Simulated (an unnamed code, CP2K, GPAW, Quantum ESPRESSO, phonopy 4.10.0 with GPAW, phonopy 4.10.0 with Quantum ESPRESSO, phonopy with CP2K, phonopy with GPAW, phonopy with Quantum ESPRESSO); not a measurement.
**SnCl2 (P-3m1): frozen phonons in the unit cell**

Aim: the zone-centre modes of SnCl2 (P-3m1) from the forces on displaced atoms, in more than one program.

Program: the unnamed code. Level of theory: DFT LDA, scalar-relativistic, plane waves, PAW (first level). Results are calculated unless marked as measured.

Most raw output is cut from this account.

## (1) The structure

The cell holds 3 atoms: 1 Sn and 2 Cl. Its edges and angles: a = 4.050 Å, b = 4.050 Å, c = 20.000 Å, α = 90.0°, β = 90.0°, γ = 120.0°. Vacuum lies along c.

## (2) A first look

A cheap run with smearing and empty bands tells whether the crystal has a gap, which sets the smearing width and the k meshes later on.

input.yaml

```yaml
crystal:
  lattice:
    - [4.05, 0.0, 0.0]
    - [-2.025, 3.5074, 0.0]
    - [0.0, 0.0, 20.0]
  atoms:
    - { symbol: Sn, position: [0.0, 0.0, 0.5] }
    - { symbol: Cl, position: [0.333333, 0.666667, 0.5675] }
    - { symbol: Cl, position: [0.666667, 0.333333, 0.4325] }
  periodic: [true, true, false]
kpoints:
  mp_grid: { grid: [6, 6, 1] }
hamiltonian:
  xc: lda
scf:
  occupations: { method: gaussian, width: 0.1 }
output:
  forces: true
  stress: true
  eigenvalues: true
```

Run with:

```sh
dft run input.yaml --threads 2 --pin off --max-ram 5120MiB --backend cpu --events-out ev --progress --plain --runs-dir out
```

Elapsed: 2.5 s, on 2 threads of Arm Neoverse V1, shared host; peak memory 0.51 GiB.

Worked out from the results:

```
gap on the k-mesh : 1.584 eV
area per atom     : 4.735 Å²
```

A gap of 1.6 eV opens on this mesh, so the crystal is taken as an insulator.

## (3) Rough relaxation

The start is far from rest, so a first relaxation with loose thresholds takes it most of the way.

input.yaml, as its differences from that of step 2:

```diff
@@ -20 +20,6 @@
   eigenvalues: true
+relax:
+  adjacent_minimum: "off"
+  f_tol: 0.05
+  max_steps: 80
+  cell: { stress_2d_tol: 0.02 }
```

It took 16 s on 2 threads; peak memory 0.53 GiB; 31 s of CPU time.

Step by step:

```csv
step,energy less that of the first step (eV),largest force component (eV/Å),volume (Å³)
1,0.0000,0.9102,414.79
2,-0.1794,0.1325,423.65
3,-0.1837,0.0176,424.13
4,-0.1847,0.0022,426.63
5,-0.1855,0.0074,431.98
6,-0.1856,0.0017,432.57
7*,-0.1859,0.0014,432.57
```

Relaxation steps marked * repeat the geometry before them on a plane-wave basis chosen anew for their cell, so energy and pressure can jump there.

The run keeps the 12 symmetry operations that it works with, so distortions that break them were not tested.

```csv
cell as run,before,after,change
a (Å),4.050,4.136,+2.1 %
b (Å),4.050,4.136,+2.1 %
```

The atoms that moved most (Å, along periodic axes as changes of fractional coordinates times the final cell, across vacuum about the mean position):

```csv
atom,dx,dy,dz,length
Cl2,0.000,0.000,0.138,0.138
Cl3,0.000,0.000,-0.138,0.138
```

The relaxed structure:

```cif
data_structure
_symmetry_space_group_name_H-M 'P 1'
_symmetry_Int_Tables_number 1
_cell_length_a 4.1359
_cell_length_b 4.1359
_cell_length_c 29.2000
_cell_angle_alpha 90.000
_cell_angle_beta 90.000
_cell_angle_gamma 120.000
_cell_volume 432.57
loop_
_atom_site_label
_atom_site_type_symbol
_atom_site_fract_x
_atom_site_fract_y
_atom_site_fract_z
_atom_site_occupancy
Sn1 Sn 0.00000 0.00000 0.34247 1
Cl2 Cl 0.33333 0.66667 0.39341 1
Cl3 Cl 0.66667 0.33333 0.29152 1
```

Worked out from the results:

```
gap on the k-mesh : 2.098 eV
area per atom     : 4.938 Å²
```

## (4) Relaxing the cell and atoms

Harmonic phonons need atoms free of forces, and the cell at zero pressure is wanted, so the reference level first brings cell and atoms to rest.

input.yaml

```yaml
crystal:
  lattice:
    - [4.1359164318, 0.0, 0.0]
    - [-2.0679582159, 3.5818086979, 0.0]
    - [0.0, 0.0, 29.2]
  atoms:
    - { symbol: Sn, position: [0.0, 0.0, 0.3424657534] }
    - { symbol: Cl, position: [0.3333333333, 0.6666666667, 0.393410084] }
    - { symbol: Cl, position: [0.6666666667, 0.3333333333, 0.2915214228] }
  periodic: [true, true, false]
kpoints:
  mp_grid: { grid: [6, 6, 1] }
hamiltonian:
  xc: lda
scf:
  occupations: { method: gaussian, width: 0.02 }
output:
  forces: true
  stress: true
  eigenvalues: true
  write_density: true
  write_potential: true
  elf: true
  volumetric_format: npy
relax:
  adjacent_minimum: "off"
  f_tol: 0.005
  max_steps: 80
  cell: { stress_2d_tol: 0.02 }
```

Wall time 5.2 s (2 threads); peak memory 0.53 GiB; 10 s of CPU time.

Little changed from the start: no atom moved by 0.005 Å and no cell edge by 0.1 %.

## (5) Tight relaxation

Linear response wants forces and stress near zero, so the relaxation is tightened. Mesh or smearing change with it, which can move the cell a little.

input.yaml, as its differences from that of step 4:

```diff
@@ -15,3 +15,3 @@
 scf:
-  occupations: { method: gaussian, width: 0.02 }
+  occupations: { method: fixed }
 output:
@@ -26,4 +26,4 @@
   adjacent_minimum: "off"
-  f_tol: 0.005
-  max_steps: 80
-  cell: { stress_2d_tol: 0.02 }
+  f_tol: 0.001
+  max_steps: 60
+  cell: { stress_2d_tol: 0.002 }
```

It took 9.6 s on 2 threads; peak memory 0.54 GiB; 19 s of CPU time.

Little changed from the start: no atom moved by 0.005 Å and no cell edge by 0.1 %.

Worked out from the results:

```yaml
gap_on_the_k_mesh: 2.099 eV
```

## (6) Linear response in the unnamed code

Linear response needs no supercell and no finite shift, so it serves as the reference. The response to a field is asked too, for the Born charges and infrared strengths.

input.yaml

```yaml
crystal:
  lattice:
    - [4.1359134386, 0.0, 0.0]
    - [-2.0679567193, 3.5818061056, 0.0]
    - [0.0, 0.0, 29.2]
  atoms:
    - { symbol: Sn, position: [0.0, 0.0, 0.3424657534] }
    - { symbol: Cl, position: [0.3333333333, 0.6666666667, 0.3934220524] }
    - { symbol: Cl, position: [0.6666666667, 0.3333333333, 0.2915094544] }
  periodic: [true, true, false]
kpoints:
  mp_grid: { grid: [6, 6, 1] }
hamiltonian:
  xc: lda
scf:
  occupations: { method: fixed }
output:
  eigenvalues: true
phonons:
  method: dfpt
  dielectric: true
```

Run time: 95 s. Hardware: 2 threads; peak memory 1.1 GiB.

Numbers from this step:

| Property | Result |
| --- | --- |
| sum-rule residual before enforcement | 2.62e-4 eV/Å² |
| miss of the charge sum rule | 0.002265 e |
| estimated error of the dielectric tensor | 0.003180 |
| estimated error of the Born charges | 0.01665 e |
| highest optical zone-centre mode (no LO-TO term) | 211.9 cm⁻¹ |
| lowest optical zone-centre mode | 70.82 cm⁻¹ |
| mean high-frequency dielectric constant | 1.580 |
| largest Born charge in size (third of the trace) | 2.966 e |

No LO-TO term; unit eigenvectors of the mass-weighted matrix. Modes at Γ, with each element's share of the kinetic energy:

```csv
mode,frequency (cm⁻¹),Sn %,Cl %
1,0.0,63,37
2,0.0,63,37
3,0.0,63,37
4,70.8,37,63
5,70.8,37,63
6,153.0,0,100
7,153.0,0,100
8,176.9,0,100
9,211.9,37,63
```

Displacements in mode 5 (70.8 cm⁻¹), the largest set to 1:
```
Sn1  0.11  0.60  0.00
Cl2 -0.18 -1.00  0.00
Cl3 -0.18 -1.00  0.00
```

Displacements in mode 7 (153.0 cm⁻¹), the largest set to 1:
```
Sn1  0.00  0.00  0.00
Cl2  0.48  1.00  0.00
Cl3 -0.48 -1.00  0.00
```

Transverse modes. Infrared lines, with heights relative to the strongest:

```csv
position (cm⁻¹),label,"IR intensity ((D/Å)²/amu), degenerate modes summed, relative"
71,Eu,100
153,Eg,0.0
177,A1g,0.0
212,A2u,0.7
```

The lowest optical mode at Γ lies at 71 cm⁻¹.

## (7) Relaxing the cell, GPAW LDA

A level has its own equilibrium cell, which is sought here; levels that aren't relaxed below take the first one's cell. Plane waves don't move with the atoms and converge with the cutoff; the PAW setups add fixed atomic parts.

This step: DFT LDA, scalar-relativistic, plane waves, GPAW PAW setups (GPAW 26.7.0).

relax.py

```python
import os
import numpy as np
from ase.io import read, write
from gpaw import GPAW, PW, FermiDirac
from ase.constraints import FixSymmetry
from ase.optimize import BFGS
from ase.filters import FrechetCellFilter

def calculator(label):
    return GPAW(mode=PW(650), xc='LDA', kpts={'size': (6, 6, 1), 'gamma': True}, occupations=FermiDirac(0.01),
                convergence={'forces': 1e-4, 'density': 1e-7}, maxiter=200, txt=label + '.txt')

atoms = read('POSCAR')
atoms.set_constraint(FixSymmetry(atoms, symprec=1e-3))
atoms.calc = calculator('relax')
opt = BFGS(FrechetCellFilter(atoms, mask=[1, 1, 0, 0, 0, 1]), trajectory='relax.traj')
if not opt.run(fmax=0.002, steps=80):
    raise RuntimeError('relaxation not converged')
print('cell', atoms.cell.cellpar().round(4), 'volume per atom', round(atoms.get_volume() / len(atoms), 4))
```

POSCAR

```
Sn Cl
 1.0000000000000000
     4.1359134385575906    0.0000000000000000    0.0000000000000000
    -2.0679567192787953    3.5818061056443233    0.0000000000000000
     0.0000000000000000    0.0000000000000000   29.1999999999999993
 Sn  Cl 
   1   2
Direct
  0.0000000000000000  0.0000000000000000  0.3424657533999999
  0.3333333333333333  0.6666666666666666  0.3934220523788639
  0.6666666666666665  0.3333333333333333  0.2915094544211359
```

Run with:

```sh
mpirun -n 2 gpaw python relax.py
```

Step by step:

```csv
step,energy less that of the first step (eV),largest force (eV/Å),volume (Å³)
1,0.0000,0.0107,432.57
2,0.0000,0.0087,432.46
3,0.0000,0.0065,431.65
4,0.0000,0.0064,431.63
5,0.0000,0.0006,430.55
```

```csv
cell as run,before,after,change
a (Å),4.136,4.126,-0.2 %
b (Å),4.136,4.126,-0.2 %
```

The relaxed structure:

```xyz
3
Lattice="4.1262 0.0000 0.0000 -2.0631 3.5734 0.0000 0.0000 0.0000 29.2000" Properties=species:S:1:pos:R:3
Sn    0.0000    0.0000   10.0000
Cl    0.0000    2.3823   11.4918
Cl    2.0631    1.1911    8.5082
```

Numbers from this step:

```yaml
area_per_atom: 4.915 Å²
```

The cutoff is raised for this step, since the stress converges more slowly than the forces and a low one would shrink the cell.

## (8) Displaced cells, GPAW LDA (own cell)

At the zone centre all cells move alike, so single atoms of the unit cell are moved, by 0.01 Å along the few directions that symmetry leaves unlike. In this tall cell the chosen directions point almost along c, so the in-plane shifts are only some thousandths of an Å and the in-plane and shear modes carry more noise.

forces.py

```python
import os
import numpy as np
from ase.io import read, write
from gpaw import GPAW, PW, FermiDirac
from glob import glob
from ase.parallel import parprint, world

def calculator(label):
    return GPAW(mode=PW(500), xc='LDA', kpts={'size': (6, 6, 1), 'gamma': True}, occupations=FermiDirac(0.01),
                convergence={'forces': 1e-4, 'density': 1e-7}, maxiter=200, txt=label + '.txt')

forces = []
for name in sorted(glob('POSCAR-*')):
    atoms = read(name, format='vasp')
    atoms.calc = calculator(name.replace('POSCAR', 'disp'))
    forces.append(atoms.get_forces())
    parprint(name, 'energy', round(atoms.get_potential_energy(), 6), 'eV  largest force', round(float(abs(forces[-1]).max()), 5), 'eV/A', flush=True)
if world.rank == 0:
    np.save('forces.npy', np.array(forces))
```

POSCAR

```
Sn Cl
 1.0000000000000000
     4.1262319804230492    0.0000000000000000    0.0000000000000000
    -2.0631159902115250    3.5734217169541358    0.0000000000000000
     0.0000000000000000    0.0000000000000000   29.1999999999999957
 Sn  Cl 
   1   2
Direct
  0.0000000000000000  0.0000000000000000  0.3424658000000001
  0.3333333333333333  0.6666666666666666  0.3935557500000000
  0.6666666666666666  0.3333333333333333  0.2913758500000000
```

displace.py

```python
import phonopy
from phonopy.interface.calculator import read_crystal_structure, write_supercells_with_displacements

cell, info = read_crystal_structure('POSCAR', interface_mode='vasp')
ph = phonopy.Phonopy(cell, supercell_matrix=[1, 1, 1], primitive_matrix='P')
ph.generate_displacements(distance=0.01)
write_supercells_with_displacements('vasp', ph.supercell, ph.supercells_with_displacements)
ph.save('phonopy_disp.yaml')
print(len(ph.supercells_with_displacements), 'displaced supercells of', len(ph.supercell), 'atoms')
```

Run with:

```sh
python displace.py
mpirun -n 2 gpaw python forces.py
```

Numbers from this step:

```yaml
net_force_left_over_by_displaced_cell: 2.00e-5, 8.00e-5, 5.00e-5 eV/Å
```

The largest force components lie between 0.038 and 0.072 eV/Å.

## (9) From forces to phonons, GPAW LDA (own cell)

Forces over shifts give the constants, symmetry fills in the rest, and the drift of the forces is removed so that the acoustic modes vanish at Γ.

phonons.py

```python
import numpy as np
import phonopy

ph = phonopy.load('phonopy_disp.yaml', produce_fc=False, is_nac=False)
f = np.load('forces.npy')
ph.forces = f - f.mean(axis=1, keepdims=True)
ph.produce_force_constants()
ph.symmetrize_force_constants()
ph.run_qpoints([[0, 0, 0]])
print('THz', np.round(ph.qpoints.frequencies[0], 3))
ph.set_irreps([0, 0, 0], degeneracy_tolerance=0.05)
ph.show_irreps()
```

Run with:

```sh
python phonons.py
```

Worked out from the results:

```
highest optical zone-centre mode (no LO-TO term) : 211 cm⁻¹
lowest optical zone-centre mode                  : 70.96 cm⁻¹
```

No LO-TO term; unit eigenvectors of the mass-weighted matrix. The modes at Γ (shares of kinetic energy by element, %):

```csv
mode,frequency (cm⁻¹),Sn %,Cl %
1,0.0,63,37
2,0.0,63,37
3,0.0,63,37
4,71.0,37,63
5,71.0,37,63
6,152.5,0,100
7,152.5,0,100
8,177.2,0,100
9,211.0,37,63
```

The highest optical mode goes from 211.9 cm⁻¹ in the first level to 211.0 cm⁻¹, in a cell 0.5 % smaller.

## (10) The two compared: unnamed-code LDA and GPAW LDA 500 (own cell)

Modes are matched by rank at each shared wavevector, so modes of unlike symmetry can be paired where their order differs.

Numbers from this step:

```
root-mean-square difference : 0.49 cm⁻¹
largest difference          : 0.88 cm⁻¹
```

Mode numbers are those of the first run; the acoustic modes at Γ are left out. Frequencies side by side, by row:

```csv
q (reciprocal lattice),mode,unnamed-code LDA (cm⁻¹),GPAW LDA 500 (own cell) (cm⁻¹)
0 0 0,4,70.82,70.96
0 0 0,5,70.82,70.96
0 0 0,6,153,152.5
0 0 0,7,153,152.5
0 0 0,8,176.9,177.2
0 0 0,9,211.9,211
```

The largest difference on the solved modes is 0.88 cm⁻¹, 0.42 % of the first level's highest frequency.

## (11) Relaxing the cell, Quantum ESPRESSO LDA

A level has its own equilibrium cell, which is sought here; levels that aren't relaxed below take the first one's cell. Plane waves with PseudoDojo NC potentials: the basis doesn't move with the atoms and converges with the cutoff.

This step: DFT LDA, scalar-relativistic, plane waves, PseudoDojo norm-conserving pseudopotentials (Quantum ESPRESSO 7.5).

relax.py

```python
import os
import numpy as np
from ase.io import read, write
from ase.calculators.espresso import Espresso, EspressoProfile
from ase.constraints import FixSymmetry
from ase.optimize import BFGS
from ase.filters import FrechetCellFilter

def calculator(label):
    return Espresso(profile=EspressoProfile(command='mpirun -n 2 pw.x -nk 2', pseudo_dir=os.path.abspath('pseudo')), directory=label,
                    pseudopotentials={'Sn': 'Sn.upf', 'Cl': 'Cl.upf'}, kpts=(6, 6, 1),
                    input_data=dict(ecutwfc=75.0, ecutrho=300.0, occupations='smearing', smearing='gaussian', degauss=0.002, conv_thr=1e-10,
                                    mixing_beta=0.7, electron_maxstep=200, tprnfor=True, tstress=True))

atoms = read('POSCAR')
atoms.set_constraint(FixSymmetry(atoms, symprec=1e-3))
atoms.calc = calculator('relax')
opt = BFGS(FrechetCellFilter(atoms, mask=[1, 1, 0, 0, 0, 1]), trajectory='relax.traj')
if not opt.run(fmax=0.002, steps=80):
    raise RuntimeError('relaxation not converged')
print('cell', atoms.cell.cellpar().round(4), 'volume per atom', round(atoms.get_volume() / len(atoms), 4))
```

POSCAR

```
Sn Cl
 1.0000000000000000
     4.1359134385575906    0.0000000000000000    0.0000000000000000
    -2.0679567192787953    3.5818061056443233    0.0000000000000000
     0.0000000000000000    0.0000000000000000   29.1999999999999993
 Sn  Cl 
   1   2
Direct
  0.0000000000000000  0.0000000000000000  0.3424657533999999
  0.3333333333333333  0.6666666666666666  0.3934220523788639
  0.6666666666666665  0.3333333333333333  0.2915094544211359
```

Run with:

```sh
python relax.py
```

Little changed from the start: no atom moved by 0.005 Å and no cell edge by 0.1 %.

Worked out from the results:

```yaml
area_per_atom: 4.935 Å²
```

The cutoff is raised for this step, since the stress converges more slowly than the forces and a low one would shrink the cell.

## (12) Displaced cells, Quantum ESPRESSO LDA (own cell)

In this tall cell the chosen directions point almost along c, so the in-plane shifts are only some thousandths of an Å and the in-plane and shear modes carry more noise.

forces.py

```python
import os
import numpy as np
from ase.io import read, write
from ase.calculators.espresso import Espresso, EspressoProfile
from glob import glob

def calculator(label):
    return Espresso(profile=EspressoProfile(command='mpirun -n 2 pw.x -nk 2', pseudo_dir=os.path.abspath('pseudo')), directory=label,
                    pseudopotentials={'Sn': 'Sn.upf', 'Cl': 'Cl.upf'}, kpts=(6, 6, 1),
                    input_data=dict(ecutwfc=64.0, ecutrho=256.0, occupations='smearing', smearing='gaussian', degauss=0.002, conv_thr=1e-10,
                                    mixing_beta=0.7, electron_maxstep=200, tprnfor=True, tstress=False))

forces = []
for name in sorted(glob('POSCAR-*')):
    atoms = read(name, format='vasp')
    atoms.calc = calculator(name.replace('POSCAR', 'disp'))
    forces.append(atoms.get_forces())
    print(name, 'energy', round(atoms.get_potential_energy(), 6), 'eV  largest force', round(float(abs(forces[-1]).max()), 5), 'eV/A', flush=True)
np.save('forces.npy', np.array(forces))
```

POSCAR

```
Sn Cl
 1.0000000000000000
     4.1344534143396823    0.0000000000000000    0.0000000000000000
    -2.0672267071698407    3.5805416875814724    0.0000000000000000
     0.0000000000000000    0.0000000000000000   29.1999999999999957
 Sn  Cl 
   1   2
Direct
  0.0000000000000000  0.0000000000000000  0.3424658000000001
  0.3333333333333334  0.6666666666666667  0.3935148500000001
  0.6666666666666666  0.3333333333333334  0.2914167500000000
```

displace.py is that of step 8.

Run with:

```sh
python displace.py
python forces.py
```

The largest force components lie between 0.037 and 0.072 eV/Å.

## (13) From forces to phonons, Quantum ESPRESSO LDA (own cell)

phonons.py is that of step 9.

Run with:

```sh
python phonons.py
```

Numbers from this step:

| Item | Value |
| --- | --- |
| highest optical zone-centre mode (no LO-TO term) | 210.9 cm⁻¹ |
| lowest optical zone-centre mode | 74.87 cm⁻¹ |

No LO-TO term; unit eigenvectors of the mass-weighted matrix. Modes at Γ, with each element's share of the kinetic energy:

```csv
mode,frequency (cm⁻¹),Sn %,Cl %
1,0.0,63,37
2,0.0,63,37
3,0.0,63,37
4,74.9,37,63
5,74.9,37,63
6,153.3,0,100
7,153.3,0,100
8,177.3,0,100
9,210.9,37,63
```

Displacements in mode 4 (74.9 cm⁻¹), the largest set to 1:
```
Sn1  0.37  0.60  0.00
Cl2 -0.62 -1.00  0.00
Cl3 -0.62 -1.00  0.00
```

Displacements in mode 7 (153.3 cm⁻¹), the largest set to 1:
```
Sn1  0.00  0.00  0.00
Cl2  0.21  1.00  0.00
Cl3 -0.21 -1.00  0.00
```

The highest optical mode goes from 211.9 cm⁻¹ in the first level to 210.9 cm⁻¹, in a cell 0.1 % smaller.

## (14) The two compared: unnamed-code LDA and Quantum ESPRESSO LDA PseudoDojo 64 (own cell)

Modes are paired by rank here, not by symmetry.

Numbers from this step:

```yaml
root_mean_square_difference: 2.39 cm⁻¹
largest_difference: 4.05 cm⁻¹
```

Mode numbers are those of the first run; the acoustic modes at Γ are left out. Frequencies side by side, by row:

```csv
q (reciprocal lattice),mode,unnamed-code LDA (cm⁻¹),Quantum ESPRESSO LDA PseudoDojo 64 (own cell) (cm⁻¹)
0 0 0,4,70.82,74.87
0 0 0,5,70.82,74.87
0 0 0,6,153,153.3
0 0 0,7,153,153.3
0 0 0,8,176.9,177.3
0 0 0,9,211.9,210.9
```

The largest difference on the solved modes is 4.0 cm⁻¹, 1.9 % of the first level's highest frequency, between 71 and 75 cm⁻¹ as paired by rank.

(Part 1 of 2 ends here.)

[Host names and launcher messages were left out of these logs when they were recorded.]

[Logs are printed without paths, hosts, clocks, repeated set-up lines and the standing remarks that a program may print on its own settings, such as how far it seeks lower states.]

[Hosts, paths, dates, database ids (printed as entryN), source tags and the programs' standing remarks are cut or masked in the printed files.]
